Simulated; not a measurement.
**Slab bands of 3 layers of Pb on Au(111)**

Wanted: the bands of 3 layers of Pb on Au(111), and its levels against the vacuum.

Program: an electronic-structure code. Level of theory: plane-wave DFT, PBE, built-in PAW, in the first sound run; inputs show where later runs differ. Results are calculated unless marked as measured.

Most raw output is cut from this account.

**1. Starting point**

The cell holds 11 atoms: 8 Au and 3 Pb. Its edges and angles: a = 2.885 Å, b = 2.885 Å, c = 41.556 Å, α = 90.0°, β = 90.0°, γ = 60.0°. Vacuum lies along c.

**2. Relaxation**

The structure is relaxed first, because levels and dipoles at a surface follow the positions of the outer atoms.

Input file input.yaml:

```yaml
crystal:
  lattice:
    - [2.8849956672, 0.0, 0.0]
    - [1.4424978336, 2.4984795376, 0.0]
    - [0.0, 0.0, 41.5558909829]
  atoms:
    - { symbol: Au, position: [0.6666666667, 0.6666666667, 0.216575792] }
    - { symbol: Au, position: [0.0, 0.0, 0.2732606336] }
    - { symbol: Au, position: [0.3333333333, 0.3333333333, 0.3299454752] }
    - { symbol: Au, position: [0.6666666667, 0.6666666667, 0.3866303168] }
    - { symbol: Au, position: [0.0, 0.0, 0.4433151584] }
    - { symbol: Au, position: [0.3333333333, 0.3333333333, 0.5] }
    - { symbol: Au, position: [0.6666666667, 0.6666666667, 0.5566848416] }
    - { symbol: Au, position: [0.0, 0.0, 0.6133696832] }
    - { symbol: Pb, position: [0.3333333333, 0.3333333333, 0.6700545248] }
    - { symbol: Pb, position: [0.6666666667, 0.6666666667, 0.7267393664] }
    - { symbol: Pb, position: [0.0, 0.0, 0.783424208] }
kpoints:
  mp_grid: { grid: [18, 18, 1] }
hamiltonian:
  xc: pbe
scf:
  occupations: { method: fermi_dirac, width: 0.1 }
  convergence: { dr2_threshold: 1.0e-08 }
efield:
  axis: 3
  dipole_correction: true
  ramp_position: 0.97
  ramp_width: 0.06
relax:
  f_tol: 0.01
  max_steps: 60
  constraints: [{ sites: [2, 3, 4, 5] }]
output:
  write_potential: true
  write_density: true
  volumetric_format: npy
```

The run is started by

```sh
$ dft run input.yaml --threads 4 --pin off --max-ram 12288MiB --backend cpu --events-out ev --progress --plain --runs-dir out
```

Wall time 16 min (4 threads of Arm Neoverse V1, shared host); peak memory 1.6 GiB.

Step by step (22 of 23):

```
step  energy less that of the first step (eV)  largest force component (eV/Å)
   1                                   0.0000                          4.9717
   2                                  -1.1816                          3.1576
   3                                  -1.9344                          2.1707
   4                                  -2.4121                          1.4616
   5                                  -2.7297                          1.0362
   6                                  -2.9811                          0.8753
   7                                  -3.1912                          0.7502
   8                                  -3.3595                          0.5980
   9                                  -3.5068                          0.4915
  10                                  -3.6252                          0.3848
  11                                  -3.7279                          0.2989
  13                                  -3.8788                          0.1766
  14                                  -3.9318                          0.1457
  15                                  -3.9686                          0.1010
  16                                  -3.9940                          0.0709
  17                                  -4.0093                          0.0425
  18                                  -4.0166                          0.0188
  19                                  -4.0151                          0.0807
  20                                  -4.0184                          0.0082
  21                                  -4.0188                          0.0050
  22                                  -4.0187                          0.0085
  23                                  -4.0188                          0.0025
```

Relaxation step 19 was tried and not accepted.

The run keeps the 6 symmetry operations that it works with, so distortions that break them were not tested.

The atoms that moved most (Å):

```
atom     dx     dy      dz  length
Pb11  0.000  0.000   3.525   3.525
Pb10  0.000  0.000   2.027   2.027
 Pb9  0.000  0.000   0.694   0.694
 Au8  0.000  0.000   0.261   0.261
 Au1  0.000  0.000  -0.254   0.254
 Au7  0.000  0.000   0.112   0.112
 Au2  0.000  0.000  -0.102   0.102
```

Numbers from this step:

```yaml
energy_at_zero_smearing: -140909.9169 eV
work_function_upper_face: 3.835 eV
work_function_lower_face: 5.265 eV
dipole_along_the_normal: 0.05649 e·Å
step_between_the_vacuum_levels: -1.430 eV
```

The relaxation took 23 steps and lowered the energy by 4.0 eV; the largest force on the free atoms ends at 0.0025 eV/Å.

The work function of the upper face is 3.84 eV. The program marks this work function as in doubt.

**3. Bands and layer weights**

Projections on the atoms tell how each level spreads over the atomic layers. In a slab this thin or layered, weight on the outer layers doesn't make a level a surface state.

Input file input.yaml:

```yaml
crystal:
  lattice:
    - [2.8849956672, 0.0, 0.0]
    - [1.4424978336, 2.4984795376, 0.0]
    - [0.0, 0.0, 41.5558909829]
  atoms:
    - { symbol: Au, position: [0.6666666667, 0.6666666667, 0.2104716888] }
    - { symbol: Au, position: [0.0, 0.0, 0.2708175804] }
    - { symbol: Au, position: [0.3333333333, 0.3333333333, 0.3299454752] }
    - { symbol: Au, position: [0.6666666667, 0.6666666667, 0.3866303168] }
    - { symbol: Au, position: [0.0, 0.0, 0.4433151584] }
    - { symbol: Au, position: [0.3333333333, 0.3333333333, 0.5] }
    - { symbol: Au, position: [0.6666666667, 0.6666666667, 0.5593907951] }
    - { symbol: Au, position: [0.0, 0.0, 0.6196477867] }
    - { symbol: Pb, position: [0.3333333333, 0.3333333333, 0.6867452547] }
    - { symbol: Pb, position: [0.6666666667, 0.6666666667, 0.7755270615] }
    - { symbol: Pb, position: [0.0, 0.0, 0.8682426816] }
kpoints:
  mp_grid: { grid: [18, 18, 1] }
  band_path:
    path: [[0, 0, 0], [0.5, 0, 0], [0.66666667, 0.33333333, 0], [0, 0, 0]]
    npoints: 24
hamiltonian:
  xc: pbe
scf:
  occupations: { method: fermi_dirac, width: 0.05 }
  convergence: { dr2_threshold: 1.0e-09 }
efield:
  axis: 3
  dipole_correction: true
  ramp_position: 0.97
  ramp_width: 0.06
output:
  fatbands: true
  dos: { projected: true, e_range: [-8, 5] }
  write_potential: true
  write_density: true
  volumetric_format: npy
  elf: true
```

Elapsed: 3 min, on 4 threads; peak memory 2.2 GiB.

This step gave:

```yaml
energy_at_zero_smearing: -140909.9149 eV
work_function_upper_face: 3.842 eV
work_function_lower_face: 5.281 eV
dipole_along_the_normal: 0.05686 e·Å
step_between_the_vacuum_levels: -1.439 eV
```

The density of states has structure finer than the step of the table below, so its rows give means over 0.5 eV, whole bins alone (the curve runs from -8 to 2 eV). Peaks (eV: height): -4.61: 28.9, -4.45: 26.7, -4.35: 34.7, -3.93: 25.9, -3.41: 23.2, -3.02: 27.3, -2.04: 23.1.

Density of states against energy, zero at the Fermi level; means over each step:

energy (eV), density of states (states/eV a cell) and a bar from the least value:
```
     -7.5        2.7 
     -7.0        5.4 ####
     -6.5       11.3 #############
     -6.0       13.4 ################
     -5.5       12.6 ###############
     -5.0       16.0 #####################
     -4.5       22.1 ##############################
     -4.0       18.4 ########################
     -3.5       17.7 #######################
     -3.0       18.0 ########################
     -2.5       17.0 ######################
     -2.0       19.3 ##########################
     -1.5        5.4 ####
     -1.0        3.6 #
     -0.5        3.5 #
      0.0        4.2 ##
      0.5        4.0 ##
      1.0        4.0 ##
      1.5        3.9 ##
```

Projected DOS per atom over height of the atomic layer and energy from the Fermi level. Layers: Au Au Au Au Au Au Au Au Pb Pb Pb from below.

Ten even steps from '0' (0.03 states/eV) to '9' (3.19 states/eV), each cell a mean:
```
00000000111
00000000111
00000000111
00000000111
00000000111
00000000111
00000000111
21010000111
66666553111
96556675111
95554566011
85666678100
86545567001
87766767100
57788879100
45665666100
46444454000
35544554000
14555543011
01233211000
00111100100
00000000000
```
Columns: height of the atomic layer (Å) from 8.75 to 36.1 (not evenly spaced); rows upwards: energy from the Fermi level (eV) from -7.96 to 1.95.

Shares of the projected weight; 11 atomic layers. The electronic bands at the labelled points (eV, zero at the Fermi level):

```
  point  band 94  band 95  band 96  band 97  band 98  band 99  band 100  band 101
      Γ    -2.37    -2.30    -2.13    -2.13    -1.99    -1.99     -1.75     -0.41
halfway    -2.12    -1.94    -1.93    -1.24    -0.69     0.02      0.97      2.00
      M    -0.55     0.01     0.47     0.86     1.09     1.13      1.18      1.21
halfway     1.14     1.33     1.47     1.64     1.75     1.89      2.18      2.32
      K    -1.68    -1.56    -1.44     2.62     2.64     2.66      2.87      2.92
halfway    -2.06    -1.92    -1.42    -0.74    -0.19     0.51      1.51      2.41
      Γ    -2.37    -2.30    -2.13    -2.13    -1.99    -1.99     -1.75     -0.41
```

Of the projections kept (top two layers, bottom two layers, interior), the largest for each band there; the rest of the weight can lie on other orbitals:

```
point        band 94              band 95        band 96        band 97                 band 98                 band 99             band 100                band 101
    Γ  interior 0.82  top two layers 0.52  interior 0.60  interior 0.60  bottom two layers 0.50  bottom two layers 0.50  top two layers 0.48  bottom two layers 0.58
    M  interior 0.72        interior 0.89  interior 0.89  interior 0.88           interior 0.80           interior 0.86        interior 0.75     top two layers 0.93
    K  interior 0.66  top two layers 0.99  interior 0.70  interior 0.99           interior 0.83           interior 0.94        interior 0.98           interior 0.66
    Γ  interior 0.82  top two layers 0.52  interior 0.60  interior 0.60  bottom two layers 0.50  bottom two layers 0.50  top two layers 0.48  bottom two layers 0.58
```

Surface states, by row:

```
point  level (eV from the Fermi level)  share on the top two layers  share on the bottom two layers
    Γ                           -2.304                        0.516                          0.1905
    K                           -1.941                       0.9846                         2.22e-5
    K                           -1.912                       0.6859                         5.01e-4
    K                           -1.774                       0.6732                         1.71e-5
    K                           -1.559                       0.9878                               0
    M                           -1.345                            0                          0.9988
    M                            1.215                       0.9285                         2.16e-4
    M                            1.484                            0                          0.7322
    M                            1.981                       0.7051                               0
```

ELF in the ca plane at fractional y = 0.000, with atoms of Au and Pb within 0.2 Å of it. It is the smooth field of the valence electrons, not physical close to the nuclei.

Ten even steps from '0' (0.08) to '9' (0.71), each cell a mean:
```
63111110001111124798742122332100012233221014
42122221112222113566532123333200123333331013
21124432123443212333321234444310134444442002
11235542123554211122211234454420134444442001
21234532123443211222211234444310134444442001
32123321112332112455431133444310133444432002
63112211011221114687642123332100022333321013
63211110001111125799742112222100012222211014
```
Columns run along c (16.0 Å, from fractional 0.46 to 0.85 of the cell), rows up along a (2.9 Å). Atoms in or near the plane, at fractional coordinates: Au at (0.62, 0.00).

Electrostatic potential energy in the ca plane at fractional y = 0.000, with atoms of Au and Pb within 0.2 Å of it. With pseudopotentials it is smooth inside the atoms' cores, unlike the true potential.

Ten even steps from '0' (-35 eV) to '9' (15 eV), each cell a mean:
```
17999999999999995000069998889999999988999999
58998899999889997311489988788999999877899999
89986679998668999867899985457999998645799999
99975468997447999999999974237899997423689999
99975578997557999988999974347899998533789999
79987789998778998634689987678999998766899999
27999999999999996100279998889999999888999999
16999999999999994000059999899999999999999999
```
Columns run along c (16.0 Å, from fractional 0.46 to 0.85 of the cell; values clipped at the 3rd and 97th percentile), rows up along a (2.9 Å). Atoms in or near the plane, at fractional coordinates: Au at (0.62, 0.00).

Valence density in the ca plane at fractional y = 0.000, with atoms of Au and Pb within 0.2 Å of it. It is the smooth field of the valence electrons, not physical close to the nuclei.

Values in units of 1e0 e/Å³, 5 rows by 16 columns, each cell a mean:
```
1.4 0.3 0.2 0.2 0.3 0.3 6.1 3.9 0.2 0.3 0.2 0.1 0.2 0.3 0.1 0.1
0.3 0.7 0.5 0.3 0.8 0.2 0.9 0.6 0.2 0.7 0.3 0.1 0.3 0.7 0.2 0.1
0.2 1.1 0.8 0.5 1.4 0.3 0.3 0.2 0.2 1.0 0.4 0.1 0.4 1.0 0.2 0.1
0.6 0.5 0.4 0.3 0.5 0.2 2.0 1.3 0.2 0.5 0.2 0.1 0.2 0.5 0.1 0.1
1.9 0.2 0.2 0.1 0.2 0.3 8.0 5.1 0.2 0.2 0.1 0.0 0.1 0.2 0.1 0.1
```
Columns run along c (16.0 Å, from fractional 0.46 to 0.85 of the cell), rows up along a (2.9 Å). Atoms in or near the plane, at fractional coordinates: Au at (0.62, 0.00).

The work function of the upper face is 3.84 eV. The program marks this work function as in doubt.

**4. With spin-orbit coupling**

This step: plane-wave DFT, PBE, fully relativistic PAW with spin-orbit coupling.

Heavy atoms split their bands by spin-orbit coupling, so the bands are run again with fully relativistic files.

input.yaml, the sections that differ from step 3:

```yaml
hamiltonian:
  xc: pbe
  pseudopotentials: { kind: paw_fr }
magnetization:
  noncollinear: true
  spin_orbit: true
scf:
  occupations: { method: fermi_dirac, width: 0.05 }
  convergence: { dr2_threshold: 1.0e-08 }
output:
  fatbands: true
  write_potential: true
  write_density: true
  volumetric_format: npy
kpoints:
  mp_grid: { grid: [18, 18, 1] }
  band_path:
    path: [[0, 0, 0], [0.5, 0, 0], [0.66666667, 0.33333333, 0], [0, 0, 0]]
    npoints: 14
# crystal, efield: as in step 3
```

Run time: 20 min. Hardware: 4 threads; peak memory 7.6 GiB; 80 min of CPU time.

Numbers from this step:

```yaml
energy_at_zero_smearing: -141325.9785 eV
work_function_upper_face: 3.950 eV
work_function_lower_face: 5.305 eV
dipole_along_the_normal: 0.05356 e·Å
step_between_the_vacuum_levels: -1.355 eV
```

Shares of the projected weight; 11 atomic layers. Electronic bands along the path, in eV, zero at the Fermi level:

```
  point  band 191  band 192  band 193  band 194  band 195  band 196  band 197  band 198
      Γ     -2.09     -2.09     -1.97     -1.97     -1.76     -1.76     -1.74     -1.74
halfway     -1.71     -1.70     -1.15     -1.14     -0.66     -0.65      0.01      0.02
      M      0.39      0.39      0.78      0.78      0.93      0.93      1.04      1.04
halfway      1.41      1.42      1.57      1.59      1.63      1.67      1.81      1.83
      K     -0.97     -0.96      2.54      2.58      2.60      2.61      2.61      2.61
halfway     -1.31     -1.29     -0.69     -0.68     -0.19     -0.18      0.48      0.49
      Γ     -2.09     -2.09     -1.97     -1.97     -1.76     -1.76     -1.74     -1.74
```

Of the projections kept (top two layers, bottom two layers, interior), the largest for each band there; the rest of the weight can lie on other orbitals:

```
point             band 191             band 192       band 193       band 194             band 195             band 196       band 197       band 198
    Γ  top two layers 0.39  top two layers 0.39  interior 0.84  interior 0.84  top two layers 0.39  top two layers 0.39  interior 0.73  interior 0.73
    M        interior 0.90        interior 0.90  interior 0.93  interior 0.93        interior 0.59        interior 0.59  interior 0.97  interior 0.97
    K        interior 0.97  top two layers 1.00  interior 0.96  interior 0.99        interior 0.84        interior 0.88  interior 0.92  interior 0.97
    Γ  top two layers 0.39  top two layers 0.39  interior 0.84  interior 0.84  top two layers 0.39  top two layers 0.39  interior 0.73  interior 0.73
```

Surface states, by row:

```
point  level (eV from the Fermi level)  share on the top two layers  share on the bottom two layers
    Γ                           -2.093                       0.3881                          0.3213
    Γ                           -2.093                       0.3881                          0.3213
    K                           -2.847                            0                          0.9944
    K                           -2.501                       0.9568                         2.42e-5
    K                            -2.35                       0.9993                         2.01e-6
    K                           -2.326                       0.9985                         2.01e-6
    K                           -1.138                       0.9736                               0
    K                           -1.117                       0.9447                               0
    K                           -1.006                       0.9985                               0
    K                          -0.9635                       0.9993                               0
    M                            1.249                       0.9541                         1.92e-4
    M                            1.249                       0.9541                         1.92e-4
    M                            1.361                      9.58e-6                          0.6981
    M                            1.361                      9.58e-6                          0.6981
    M                            1.995                       0.6825                               0
    M                            1.995                       0.6825                               0
```

The work function of the upper face is 3.95 eV. The program marks this work function as in doubt.

**5. Close to the zone centre**

A Rashba splitting shows at small k, so a short path out of the zone centre is sampled finely.

input.yaml, as its differences from that of step 4:

```diff
@@ -38,4 +38,2 @@
   mp_grid: { grid: [18, 18, 1] }
-  band_path:
-    path: [[0, 0, 0], [0.5, 0, 0], [0.66666667, 0.33333333, 0], [0, 0, 0]]
-    npoints: 14
+  band_path: { path: [[0, 0, 0], [0.1193, 0, 0]], npoints: 30 }
```

Run time: 17 min. Hardware: 4 threads; peak memory 7.6 GiB.

Shares of the projected weight; 11 atomic layers. The electronic bands at the labelled points (eV, zero at the Fermi level):

```
  point  band 199  band 200  band 201  band 202  band 203  band 204  band 205  band 206
      Γ     -1.61     -1.61     -0.47     -0.47      1.53      1.53      3.20      3.20
halfway     -1.17     -1.15     -0.22     -0.05      1.58      1.65      3.28      3.28
    end     -0.52     -0.46      0.48      0.66      1.82      1.95      3.51      3.52
```

Of the projections kept (top two layers, bottom two layers, interior), the largest for each band there; the rest of the weight can lie on other orbitals:

```
point                band 199                band 200                band 201                band 202       band 203       band 204             band 205             band 206
    Γ  bottom two layers 0.66  bottom two layers 0.66  bottom two layers 0.65  bottom two layers 0.65  interior 0.95  interior 0.95  top two layers 0.66  top two layers 0.66
  end           interior 0.71           interior 0.71           interior 0.66           interior 0.61  interior 0.92  interior 0.91  top two layers 0.67  top two layers 0.76
```

Surface states, by row:

```
point  level (eV from the Fermi level)  share on the top two layers  share on the bottom two layers
  end                           -1.845                       0.1344                          0.6854
    Γ                           -2.093                       0.3881                          0.3213
    Γ                           -2.093                       0.3881                          0.3213
```

The levels on this short path go into the next step. The program marks this work function as in doubt.

**6. Spin splitting**

This step: plane-wave DFT, PBE, fully relativistic PAW with spin-orbit coupling; spin splitting near the zone centre.

Levels that meet at the zone centre are followed outwards; a split that grows in proportion to k gives the Rashba parameter as ΔE/2k.

This step gave:

```
largest split over 2k that stays linear in k : 0.8133 eV Å
```

Groups of levels that meet at the zone centre and whose split, tested at two k, grows in proportion to k or stays under 1 meV; groups that fail this test are left out. Spin splitting, by row:

```
level at the first point (eV from the Fermi level)  states  split at k = 0.030 1/A (eV)  split over 2k (eV Å)
                                            -2.389       2                        0.038                0.6333
                                            -1.609       2                       0.0014               0.02333
                                           -0.4701       2                       0.0488                0.8133
                                             1.527       2                       0.0165                 0.275
```

[end of part 1 of 2]

[Logs are printed without paths, hosts, clocks, repeated set-up lines and the standing remarks that a program may print on its own settings, such as how far it seeks lower states.]

[Hosts, paths, dates, database ids (printed as entryN), source tags and the programs' standing remarks are cut or masked in the printed files.]

[Maps of the electrostatic potential energy from the program leave out the sawtooth potential of an applied field or a dipole correction, so their vacuum need not be flat; planar profiles and work functions include it.]
